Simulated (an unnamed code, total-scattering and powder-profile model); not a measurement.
## Local structure from G(r)

The sample is crystalline SrVPbI. Simulated PDF in the usual small-box form: Gaussian pair peaks weighted by bi bj/⟨b⟩² (atomic numbers for X-rays), the baseline −4πρ₀r, resolution damping and a Fourier cut at Qmax. Settings: neutron weights, Uiso Pb 0.0027, I 0.0031, Sr 0.003, V 0.0037 Å², Qmax 40 Å⁻¹, Qdamp 0.01 Å⁻¹, Qbroad 0.02 Å⁻¹, δ₂ 1 Å², r up to 12.0 Å.

```text
 0.90  -0.31   1.05  -0.36   1.20  -0.41   1.35  -0.47
 1.50  -0.52   1.65  -0.58   1.80  -0.63   1.95  -0.69
 2.10  -0.74   2.25  -0.79   2.40  -0.85   2.55  -0.90
 2.70  -1.19   2.85  -1.35   3.00  -1.10   3.15  -1.11
 3.30   1.62   3.45   1.01   3.60  -1.23   3.75  -0.48
 3.90  10.42   4.05   0.98   4.20  -1.48   4.35  -1.53
 4.50  -1.56   4.65  -0.08   4.80  -1.04   4.95  -1.73
 5.10  -1.88   5.25  -1.90   5.40   0.09   5.55   4.64
 5.70  -1.53   5.85  -2.07   6.00  -0.00   6.15   2.72
 6.30  -2.02   6.45   1.46   6.60  -0.60   6.75   5.22
 6.90   0.41   7.05  -1.13   7.20   4.26   7.35  -0.02
 7.50  -2.70   7.65  -2.57   7.80   0.99   7.95  -0.20
 8.10  -2.54   8.25  -3.01   8.40  -2.77   8.55  -1.35
 8.70   2.82   8.85   0.83   9.00   2.00   9.15   2.87
 9.30  -1.95   9.45  -1.70   9.60  -0.53   9.75  -0.76
 9.90   3.06  10.05   0.72  10.20   3.13  10.35   2.98
10.50  -1.50  10.65  -1.65  10.80  -0.99  10.95   0.70
11.10  -0.56  11.25  -3.18  11.40  -4.06  11.55  -1.32
11.70   2.07  11.85  -0.14  12.00   2.35
```
(pairs of r in Å and G in Å⁻²)

Q: Which pairs make the first peaks, at what distances and how many?

| maximum (Å) | G (Å⁻²) | heaviest pairs near it |
| --- | --- | --- |
| 3.37 | 2.9 | I–Sr 3.367 Å, 4 per I on average |
| 3.92 | 10.8 | Pb–Sr 3.920 Å, 4 per Pb on average; Pb–Pb 3.917 Å, 4 per Pb on average; I–I 3.917 Å, 4 per I on average |

Weights bi bj/⟨b⟩² an atom pair: Pb–Pb 3.11, Pb–I 1.75, Pb–Sr 2.32, Pb–V -0.13, I–I 0.98, I–Sr 1.30, I–V -0.07, Sr–Sr 1.73, Sr–V -0.09, V–V 0.01.

Pairs of V with the other elements have negative weight and lower G where they fall. Further pairs under 3.3 Å, not among the heaviest above: Pb–V 2.789 Å, 4 per Pb; Sr–V 3.101 Å, 1 per Sr.

Below the shortest distance G follows −4πρ₀r with ρ₀ = 0.0278 Å⁻³, a slope of -0.349 Å⁻³. The cut at Qmax adds ripples of period 2π/Qmax = 0.16 Å.

The structure:

Space group P4/nmm (no. 129, origin choice 1), a = 5.5392 Å, c = 9.3774 Å.

| site | atom | x | y | z |
| --- | --- | --- | --- | --- |
| 2b | Pb | 0 | 0 | 1/2 |
| 2a | I | 0 | 0 | 0 |
| 2c | Sr | 1/2 | 0 | 0.2041 |
| 2c | V | 1/2 | 0 | 0.5347 |

The structure is made up (other elements in a known structure type) and was relaxed with DFT (PBE) in that symmetry; it need not be stable.

Run time: 64 s on 4 threads of AMD EPYC 9R45 (Zen 5), shared host (unnamed code, cell relaxation, PBE, spin-polarised, SrVPbI, 8 atoms, k-mesh 5×5×3, cutoff 420 eV).

[Logs are printed without paths, hosts, clocks, repeated set-up lines and the standing remarks that a program may print on its own settings, such as how far it seeks lower states.]

[A formula made up here can match a known compound.]
